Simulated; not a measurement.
**1T-NiO2 monolayer in a perpendicular field**

Wanted: the out-of-plane response of the 1T-NiO2 monolayer. A positive field points along +c.

Program: an electronic-structure code. Level of theory: plane-wave DFT, PBE-D3(BJ), built-in PAW. Results are calculated unless marked as measured.

### 1. The structure

The cell holds 3 atoms: 2 O and 1 Ni. Cell: a = 2.590 Å, b = 2.590 Å, c = 34.990 Å, α = 90.0°, β = 90.0°, γ = 120.0°. Vacuum lies along c.

As a file:

```cif
data_structure
_symmetry_space_group_name_H-M 'P 1'
_symmetry_Int_Tables_number 1
_cell_length_a 2.5898
_cell_length_b 2.5898
_cell_length_c 34.9898
_cell_angle_alpha 90.000
_cell_angle_beta 90.000
_cell_angle_gamma 120.000
_cell_volume 203.25
loop_
_atom_site_label
_atom_site_type_symbol
_atom_site_fract_x
_atom_site_fract_y
_atom_site_fract_z
_atom_site_occupancy
O1 O 0.66667 0.33333 0.47157 1
Ni2 Ni 0.00000 0.00000 0.50000 1
O3 O 0.33333 0.66667 0.52843 1
```

### 2. Relaxation

The starting cell is a guess, so the in-plane lattice and the atoms are relaxed first, with the slab cut off from its images along the normal.

The input, input.yaml:

```yaml
crystal:
  lattice:
    - [2.589848, 0.0, 0.0]
    - [-1.294924, 2.2428741599, 0.0]
    - [0.0, 0.0, 34.9898191986]
  atoms:
    - { symbol: O, position: [0.6666666667, 0.3333333333, 0.4715657405] }
    - { symbol: Ni, position: [0.0, 0.0, 0.5] }
    - { symbol: O, position: [0.3333333333, 0.6666666667, 0.5284342595] }
  periodic: [true, true, false]
kpoints:
  mp_grid: { grid: [12, 12, 1] }
hamiltonian:
  xc: pbe
  dispersion: d3bj
scf:
  occupations: { method: fermi_dirac, width: 0.05 }
  convergence: { dr2_threshold: 1.0e-09 }
relax:
  f_tol: 0.004
  max_steps: 90
  cell: {}
output:
  write_potential: true
  write_density: true
  volumetric_format: npy
```

Started as:

```
> dft run input.yaml --threads 2 --pin off --max-ram 3072MiB --backend cpu --events-out ev --progress --plain --runs-dir out
```

Numbers of over 12 decimals in the logs are rounded to 6 here.

Log:

```text
Warning: relax.cell: scf.convergence.dr2_threshold = 1e-9 eV is looser than the 2.0868728378e-10 eV advised for a relaxation that steers and ends on the stress (1e-10 eV for each atom of the cell: 3, times the square of relax.cell.stress_2d_tol = 0.05 N/m over 12.0 Å (the atoms' height at the walk's start and 5 Å past either face), 4.170e-2 GPa, over a crystal's default 0.05). What an SCF threshold leaves in a stress goes as its square root, and in the free energy as the threshold itself, and one threshold admits the most on a small cell: [figures from the program's tests cut] Set scf.convergence.dr2_threshold to 2.0868728378e-10 eV or tighter. [rest of the remark cut]
Engine: dft, aarch64-unknown-linux-gnu
Pseudopotentials: kind: paw
Pseudopotential: O, paw, valence charge 6, recommended cutoff 420 eV (normal), O.paw
Pseudopotential: Ni, paw, valence charge 18, recommended cutoff 420 eV (normal), Ni.paw
Functional definition: PBE
  parameter kappa = 0.804
  parameter beta = 0.066725
  exchange = pbe_x(kappa = kappa, mu = beta*pi^2/3)
  correlation = pbe_c(beta = beta)
Crystal: 3 atoms, lattice volume = 203.245 Å³
Basis set: ecut = 420 eV, 4071 PW (Γ), exchange–correlation on 36×36×480 points (8 copies of the dense FFT grid, shifted against one another)
Bands: 19, of which v1, the nominal top of the filled ones, is band 15 counted from 1 (14 counted from 0)
Symmetry: 12 space group operations
Space group: P-3m1 (ITA 164), of the structure as read, at distance tolerance 5.9e-5 Å
k-points: 19 of 144
Non-local potential: O, projectors of the file, l = 0: 2, l = 1: 2, l = 2: 1
Non-local potential: Ni, projectors of the file, l = 0: 3, l = 1: 2, l = 2: 3, l = 3: 1
PAW form: soft (Blöchl's): semilocal exchange-correlation on the pseudo side does not see the compensation charge
PAW one-centre angular grid: O, 110 points (default); XC on 64 Gauss nodes
PAW one-centre angular grid: Ni, 590 points (default); XC on 64 Gauss nodes
Initial density: superposition of atomic densities (neutral atoms: chi_scale 0, normalization atom), corrected by the library's trained network
Initial wavefunctions: pseudopotential atomic-orbital guess
Functional: x = pbe(κ = 0.804, μ = 0.219515), c = pbe(β = 0.066725)
SCF iter   1: F=—  HF=-6971.460604 eV  |F-HF|=—  |Δ(HF+E_count)|=         —  Δρ=5.18e-3  dr2=2.92e-2  ethr=1.77e-3  ⟨swp⟩=12.5  Hψ=3018  notcnv=0
preconditioner: auto → Resta (q_TF=auto, 1.983 Å⁻¹)  ε∞=1.9  [insulator: Δε(μ)=1.811 eV  Ē_g=12.916 eV  σ=0.050 eV  W_gap=1.00  n_scr=22 (ndim 8)  ℏωp=12.2 eV  f_vac=0.856  D(μ)=0.00/eV (n_scr^D=0)  ε∞_Penn≈1.9  vacuum switching on, ρ_ref=1.2e-2 e/Å³]
SCF iter   2: F=—  HF=-6971.473820 eV  |F-HF|=—  |Δ(HF+E_count)|=   1.32e-2  Δρ=9.29e-3  dr2=1.29e-1  ethr=9.74e-5  ⟨swp⟩=4.7  Hψ=1198  notcnv=0
SCF iter   3: F=—  HF=-6971.458373 eV  |F-HF|=—  |Δ(HF+E_count)|=   1.54e-2  Δρ=2.24e-3  dr2=5.57e-3  ethr=9.74e-5  ⟨swp⟩=3.6  Hψ=899  notcnv=0
SCF iter   4: F=—  HF=-6971.458030 eV  |F-HF|=—  |Δ(HF+E_count)|=   3.43e-4  Δρ=3.29e-4  dr2=9.28e-5  ethr=1.86e-5  ⟨swp⟩=3.8  Hψ=709  notcnv=0
SCF iter   5: F=—  HF=-6971.458108 eV  |F-HF|=—  |Δ(HF+E_count)|=   7.80e-5  Δρ=9.62e-5  dr2=9.72e-6  ethr=3.09e-7  ⟨swp⟩=3.5  Hψ=959  notcnv=0
SCF iter   6: F=—  HF=-6971.458118 eV  |F-HF|=—  |Δ(HF+E_count)|=   1.04e-5  Δρ=2.68e-5  dr2=9.15e-7  ethr=3.24e-8  ⟨swp⟩=3.8  Hψ=934  notcnv=0
SCF iter   7: F=—  HF=-6971.458104 eV  |F-HF|=—  |Δ(HF+E_count)|=   1.43e-5  Δρ=3.97e-6  dr2=2.54e-8  ethr=3.05e-9  ⟨swp⟩=3.4  Hψ=706  notcnv=0
SCF iter   8: F=—  HF=-6971.458104 eV  |F-HF|=—  |Δ(HF+E_count)|=   2.42e-7  Δρ=1.04e-6  dr2=1.72e-9  ethr=8.48e-11  ⟨swp⟩=2.5  Hψ=676  notcnv=0
SCF iter   9: F=-6971.458104 eV  HF=-6971.458104 eV  |F-HF|=6.37e-11  |Δ(HF+E_count)|=   5.44e-8  Δρ=3.14e-7  dr2=1.29e-10  ethr=3.33e-12  ⟨swp⟩=12.5  Hψ=2903  notcnv=0
SCF 1 converged in 9 iterations: F = -6971.458104 eV  dr2 = 1.29e-10
  greatest PAW one-centre occupation: 1.000 electrons in one spin orbital (limit 2), on the Ni atom at site 1 (counted from 0), in its partial waves of l = 0
relax step   1: F+E_penalty+E_count = -6971.45810449 eV  Δ(F+E_penalty+E_count) = +0.000e0 eV  max|allowed force component| = 1.324e0 eV/Å  Δτ_max = 0.0000 Å  P = +23.816 N/m  Ω = 203.245 Å³  fix = [c, alpha, beta]  reactions: c +0.000 N/m  (9 SCF iters, accepted)
Crystal: 3 atoms, lattice volume = 216.768 Å³
Basis set: ecut = 420 eV, 4323 PW (Γ), exchange–correlation on 36×36×480 points (8 copies of the dense FFT grid, shifted against one another)
Initial density: handed on by an earlier stage of this run
Initial wavefunctions: those handed on with the density
iter 1 solved again at ethr=3.52e-4 eV; its pass at ethr=3.10e-3 eV (dr2=1.06e-1 eV) is discarded
SCF iter   1: F=—  HF=-6971.848597 eV  |F-HF|=—  |Δ(HF+E_count)|=         —  Δρ=8.30e-3  dr2=1.07e-1  ethr=3.52e-4  ⟨swp⟩=2.8  Hψ=2805  notcnv=0  defer=1
preconditioner: auto → Resta (q_TF=auto, 1.962 Å⁻¹)  ε∞=1.9  [insulator: Δε(μ)=1.608 eV  Ē_g=12.467 eV  σ=0.050 eV  W_gap=1.00  n_scr=20 (ndim 8)  ℏωp=11.8 eV  f_vac=0.860  D(μ)=0.00/eV (n_scr^D=0)  ε∞_Penn≈1.9  vacuum switching on, ρ_ref=1.1e-2 e/Å³]
SCF iter   2: F=—  HF=-6971.900070 eV  |F-HF|=—  |Δ(HF+E_count)|=   5.15e-2  Δρ=1.81e-2  dr2=5.23e-1  ethr=3.52e-4  ⟨swp⟩=3.7  Hψ=814  notcnv=0  recentre
SCF iter   3: F=—  HF=-6971.837788 eV  |F-HF|=—  |Δ(HF+E_count)|=   6.23e-2  Δρ=3.07e-3  dr2=1.11e-2  ethr=3.52e-4  ⟨swp⟩=4.3  Hψ=1035  notcnv=0
SCF iter   4: F=—  HF=-6971.837842 eV  |F-HF|=—  |Δ(HF+E_count)|=   5.43e-5  Δρ=5.88e-4  dr2=2.03e-4  ethr=3.69e-5  ⟨swp⟩=2.7  Hψ=717  notcnv=0
SCF iter   5: F=—  HF=-6971.838009 eV  |F-HF|=—  |Δ(HF+E_count)|=   1.67e-4  Δρ=1.55e-4  dr2=2.93e-5  ethr=6.75e-7  ⟨swp⟩=3.3  Hψ=866  notcnv=0
SCF iter   6: F=—  HF=-6971.838053 eV  |F-HF|=—  |Δ(HF+E_count)|=   4.45e-5  Δρ=4.35e-5  dr2=2.35e-6  ethr=9.76e-8  ⟨swp⟩=3.6  Hψ=828  notcnv=0
SCF iter   7: F=—  HF=-6971.838043 eV  |F-HF|=—  |Δ(HF+E_count)|=   1.01e-5  Δρ=1.09e-5  dr2=1.65e-7  ethr=7.83e-9  ⟨swp⟩=3.3  Hψ=623  notcnv=0
SCF iter   8: F=—  HF=-6971.838043 eV  |F-HF|=—  |Δ(HF+E_count)|=   2.20e-7  Δρ=4.37e-6  dr2=2.90e-8  ethr=5.50e-10  ⟨swp⟩=2.8  Hψ=702  notcnv=0
SCF iter   9: F=-6971.838043 eV  HF=-6971.838043 eV  |F-HF|=1.51e-10  |Δ(HF+E_count)|=   9.98e-9  Δρ=3.93e-7  dr2=1.71e-10  ethr=3.33e-12  ⟨swp⟩=10.9  Hψ=3299  notcnv=0
SCF 2 converged in 9 iterations: F = -6971.838043 eV  dr2 = 1.71e-10
[...]
relax step   4: F+E_penalty+E_count = -6971.99969496 eV  Δ(F+E_penalty+E_count) = -2.292e-3 eV  max|allowed force component| = 3.982e-2 eV/Å  Δτ_max = 0.0015 Å  P = +0.174 N/m  Ω = 234.703 Å³  energy of the carried Pulay correction = -2.400e-2 eV  fix = [c, alpha, beta]  reactions: c +0.000 N/m  (8 SCF iters, accepted)
[...]
relax step   5: F+E_penalty+E_count = -6971.99968827 eV  Δ(F+E_penalty+E_count) = +6.686e-6 eV  max|allowed force component| = 4.384e-3 eV/Å  Δτ_max = 0.0015 Å  P = +0.001 N/m  Ω = 234.838 Å³  energy of the carried Pulay correction = -2.410e-2 eV  fix = [c, alpha, beta]  reactions: c +0.000 N/m  (7 SCF iters, accepted)
[...]
relax step   6: F+E_penalty+E_count = -6971.99970681 eV  Δ(F+E_penalty+E_count) = -1.853e-5 eV  max|allowed force component| = 1.384e-5 eV/Å  Δτ_max = 0.0003 Å  P = -0.001 N/m  Ω = 234.813 Å³  energy of the carried Pulay correction = -2.408e-2 eV  fix = [c, alpha, beta]  reactions: c -0.000 N/m  (6 SCF iters, accepted)
[...]
relax step   7: F+E_penalty+E_count = -6972.06548828 eV  Δ(F+E_penalty+E_count) = -6.578e-2 eV  max|allowed force component| = 1.141e-2 eV/Å  Δτ_max = 0.0000 Å  P = +1.819 N/m  Ω = 234.813 Å³  fix = [c, alpha, beta]  reactions: c +0.000 N/m  stress off target by 1.82e0 N/m on what of the cell is left free  SCF on the basis re-selected at this cell (its energy is not comparable with the rows above)  (8 SCF iters)
[...]
relax step   8: F+E_penalty+E_count = -6972.06952325 eV  Δ(F+E_penalty+E_count) = -4.035e-3 eV  max|allowed force component| = 1.350e-3 eV/Å  Δτ_max = 0.0086 Å  P = +0.403 N/m  Ω = 238.309 Å³  energy of the carried Pulay correction = -2.740e-3 eV  fix = [c, alpha, beta]  reactions: c +0.000 N/m  (10 SCF iters, accepted)
[...]
relax step   9: F+E_penalty+E_count = -6972.06901451 eV  Δ(F+E_penalty+E_count) = +5.087e-4 eV  max|allowed force component| = 2.482e-3 eV/Å  Δτ_max = 0.0025 Å  P = -0.005 N/m  Ω = 239.347 Å³  energy of the carried Pulay correction = -3.618e-3 eV  fix = [c, alpha, beta]  reactions: c -0.000 N/m  (7 SCF iters, accepted)
iter 1 solved again at ethr=1.51e-7 eV; its pass at ethr=3.10e-3 eV (dr2=4.53e-5 eV) is discarded
SCF iter   1: F=—  HF=-6972.065716 eV  |F-HF|=—  |Δ(HF+E_count)|=         —  Δρ=2.56e-4  dr2=5.23e-6  ethr=1.51e-7  ⟨swp⟩=5.6  Hψ=4237  notcnv=0
preconditioner: auto → Resta (q_TF=auto, 1.930 Å⁻¹)  ε∞=1.9  [insulator: Δε(μ)=1.320 eV  Ē_g=11.798 eV  σ=0.050 eV  W_gap=1.00  n_scr=20 (ndim 8)  ℏωp=11.3 eV  f_vac=0.859  D(μ)=0.00/eV (n_scr^D=0)  ε∞_Penn≈1.9  vacuum switching on, ρ_ref=1.0e-2 e/Å³]
SCF iter   2: F=—  HF=-6972.070220 eV  |F-HF|=—  |Δ(HF+E_count)|=   4.50e-3  Δρ=1.29e-4  dr2=2.69e-6  ethr=1.74e-8  ⟨swp⟩=3.1  Hψ=833  notcnv=0
SCF iter   3: F=—  HF=-6972.072091 eV  |F-HF|=—  |Δ(HF+E_count)|=   1.87e-3  Δρ=1.15e-4  dr2=1.77e-5  ethr=8.96e-9  ⟨swp⟩=3.8  Hψ=964  notcnv=0  recentre
SCF iter   4: F=—  HF=-6972.072727 eV  |F-HF|=—  |Δ(HF+E_count)|=   6.35e-4  Δρ=1.68e-5  dr2=1.19e-7  ethr=8.96e-9  ⟨swp⟩=3.7  Hψ=888  notcnv=0
SCF iter   5: F=—  HF=-6972.072848 eV  |F-HF|=—  |Δ(HF+E_count)|=   1.21e-4  Δρ=2.13e-6  dr2=9.27e-9  ethr=3.96e-10  ⟨swp⟩=3.2  Hψ=772  notcnv=0
iter 6 met the thresholds in force, and the SCF goes on: an eigenvalue changes by 2.42 meV, over its tolerance of 1.02 meV (output.eigenvalues, Limitations)
SCF iter   6: F=-6972.072848 eV  HF=-6972.072848 eV  |F-HF|=1.09e-7  |Δ(HF+E_count)|=   2.89e-7  Δρ=2.31e-7  dr2=6.28e-11  ethr=3.33e-12  ⟨swp⟩=18.5  Hψ=3586  notcnv=0
SCF iter   7: F=-6972.072848 eV  HF=-6972.072848 eV  |F-HF|=3.25e-9  |Δ(HF+E_count)|=   1.06e-7  Δρ=1.69e-7  dr2=4.61e-11  ethr=1.00e-12  ⟨swp⟩=10.2  Hψ=2663  notcnv=0
SCF 10 converged in 7 iterations: F = -6972.072848 eV  dr2 = 4.61e-11
relax step  10: F+E_penalty+E_count = -6972.07284824 eV  Δ(F+E_penalty+E_count) = -3.834e-3 eV  max|allowed force component| = 2.357e-3 eV/Å  Δτ_max = 0.0000 Å  P = +0.027 N/m  Ω = 239.347 Å³  fix = [c, alpha, beta]  reactions: c +0.000 N/m  stress off target by 2.66e-2 N/m on what of the cell is left free  SCF on the basis re-selected at this cell (its energy is not comparable with the rows above)  (7 SCF iters)
basis re-selected at this cell: Δ(F+E_penalty+E_count) = -3.834e-3 eV, ΔP = +0.032 N/m vs the last step (what re-selecting the basis moved, of the pressure what is left beyond the Pulay correction that the steps carried, after the strain that the cell walked since its last selection, with what the two solves' SCF thresholds leave and, on support functions, any second-order correction that the steps lacked; it is no m [...]
WARN: The output density's exchange-correlation potential varies sharply where the density is thin. Do not read a vacuum level from v_tot or v_xc, or from such a field of the output density. On a cell that repeats whose density bears no net charge and no dipole along the vacuum's axis use v_es (v_loc + v_h of the components); under efield.dipole_correction with no amplitude use v_es + v_field, which holds any externa [...]
SCF converged after 7 iterations
an eigenvalue changed by more than its tolerance at an iteration that met the thresholds in force, so the SCF went on 1 time: the last check found none over its tolerance
Free energy (F): -6972.072848 eV
Harris-Foulkes:  -6972.072848 eV  (|F-HF|=3.25e-9)
Internal energy: -6972.072848 eV  (E = F + TS)
E sigma→0 (E₀):  -6972.072848 eV
Entropy (-TS):   -0.000000 eV (-0.000 meV/atom)
Fermi energy:    -7.444016 eV
--- Per-component energies (eV) ---
  E_band       = -959.164027
  E_kinetic    = 623.120822
  E_local      = -98739.162627  (includes V_loc(G=0)·N_el)
  E_nonlocal   = 722.028628
  E_hartree    = 48652.975220
  E_xc         = -230.862684
  E_vxc        = -295.655020  (∫ρ·V_xc dr)
  E_paw        = -1934.113634  (= ΣΔE_a)
  E_vpaw       = -575.450481  (= ΣTr[D̂ρ^β])
  E_aug_tail   = 0.004814  (compensation charges beyond the density's cutoff)
  E_ewald      = 43934.248921
  E_disp       = -0.312308  (pairwise vdW)
  E_smearing   = -0.000000  (= −TS)
  E_closure    = 0.000000  (closes the sum)
  Σ components = -6972.072848   (vs F -6972.072848, Δ=0.00e0)
--- Forces (eV/Å), atoms counted from 1 ---
  atom   1  O      0.00000000     0.00000000     0.00235695
  atom   2  Ni     0.00000000     0.00000000     0.00000000
  atom   3  O     -0.00000000    -0.00000000    -0.00235695
  max |Σ_I F_I| component: 9.25e-18 eV/Å
--- 2D stress c σ (N/m, compression-positive) ---
        0.026567      -0.000000       0.000000
       -0.000000       0.026567       0.000000
        0.000000       0.000000       0.000000
  P = ½ c Tr σ = 0.0266 N/m
--- Band table (eV; the first three rows and the last of 19) ---
  k-point 0: bands = [... 11 lower, -9.3095, -9.0037, -9.0037, -8.1992, -5.6968, -5.6968, -0.8258, -0.3464]
  k-point 1: bands = [... 11 lower, -9.1909, -9.1115, -8.8712, -8.1316, -5.9265, -5.7487, -0.5965, -0.1781]
  k-point 2: bands = [... 11 lower, -9.3236, -8.8135, -8.7129, -8.1333, -6.4482, -5.8545, 0.0235, 0.3175]
  k-point 18: bands = [... 11 lower, -10.7132, -9.7249, -8.7186, -8.7186, -6.4418, -6.4418, 6.3711, 6.3847]
  the weakly bound empty levels are not read free of the cell's end (no_gap_told)
--- Relaxed structure (8 steps of the walk, 8 accepted, 2 SCFs on fresh bases) ---
  F+E_penalty+E_count = -6972.07284824 eV   max|allowed force component| = 2.357e-3 eV/Å   (the final SCF, on the basis selected at the relaxed cell)
  cell:  # Å, volume = 239.3470 Å³
    - [2.810463, 0.0, 0]
    - [-1.405231, 2.433932, 0]
    - [0, 0, 34.9898191986]
  atoms:
    - { symbol: O, position: [0.666667, 0.333333, 0.472963] }
    - { symbol: Ni, position: [0, 0, 0.5] }
    - { symbol: O, position: [0.333333, 0.666667, 0.527037] }
```

Wall time 45 s (2 threads of Arm Neoverse N1, shared host); peak memory 0.49 GiB.

This run has no spin polarisation, although Ni can carry a moment.

Step by step:

```csv
step,energy less that of the first step (eV),largest force component (eV/Å),volume (Å³)
1,0.0000,1.3236,203.25
2,-0.3799,0.6992,216.77
3,-0.5393,0.1796,232.58
4,-0.5416,0.0398,234.70
5,-0.5416,0.0044,234.84
6,-0.5416,0.0000,234.81
7*,-0.6074,0.0114,234.81
8,-0.6114,0.0014,238.31
9,-0.6109,0.0025,239.35
10*,-0.6147,0.0024,239.35
```

Relaxation steps marked * repeat the geometry before them on a plane-wave basis chosen anew for their cell, so energy and pressure can jump there.

Forces are held to the 12 operations that the run works with; a distortion that breaks them can't arise in this run.

```
cell as run  before  after  change
      a (Å)   2.590  2.810  +8.5 %
      b (Å)   2.590  2.810  +8.5 %
```

The atoms that moved most (Å, along periodic axes as changes of fractional coordinates times the final cell, across vacuum about the mean position):

```
atom     dx     dy      dz  length
  O1  0.000  0.000   0.049   0.049
  O3  0.000  0.000  -0.049   0.049
```

The relaxed structure:

```xyz
3
Lattice="2.8105 0.0000 0.0000 -1.4052 2.4339 0.0000 0.0000 0.0000 34.9898" Properties=species:S:1:pos:R:3
O     1.4052    0.8113   16.5489
Ni    0.0000    0.0000   17.4949
O     0.0000    1.6226   18.4409
```

The lattice constant a goes from 2.590 to 2.810 Å.

(Part 1 of 3 ends here.)

[Logs are printed without paths, hosts, clocks, repeated set-up lines and the standing remarks that a program may print on its own settings, such as how far it seeks lower states.]

[Hosts, paths, dates, database ids (printed as entryN), source tags and the programs' standing remarks are cut or masked in the printed files.]

[Maps of the electrostatic potential energy from the program leave out the sawtooth potential of an applied field or a dipole correction, so their vacuum need not be flat; planar profiles and work functions include it.]
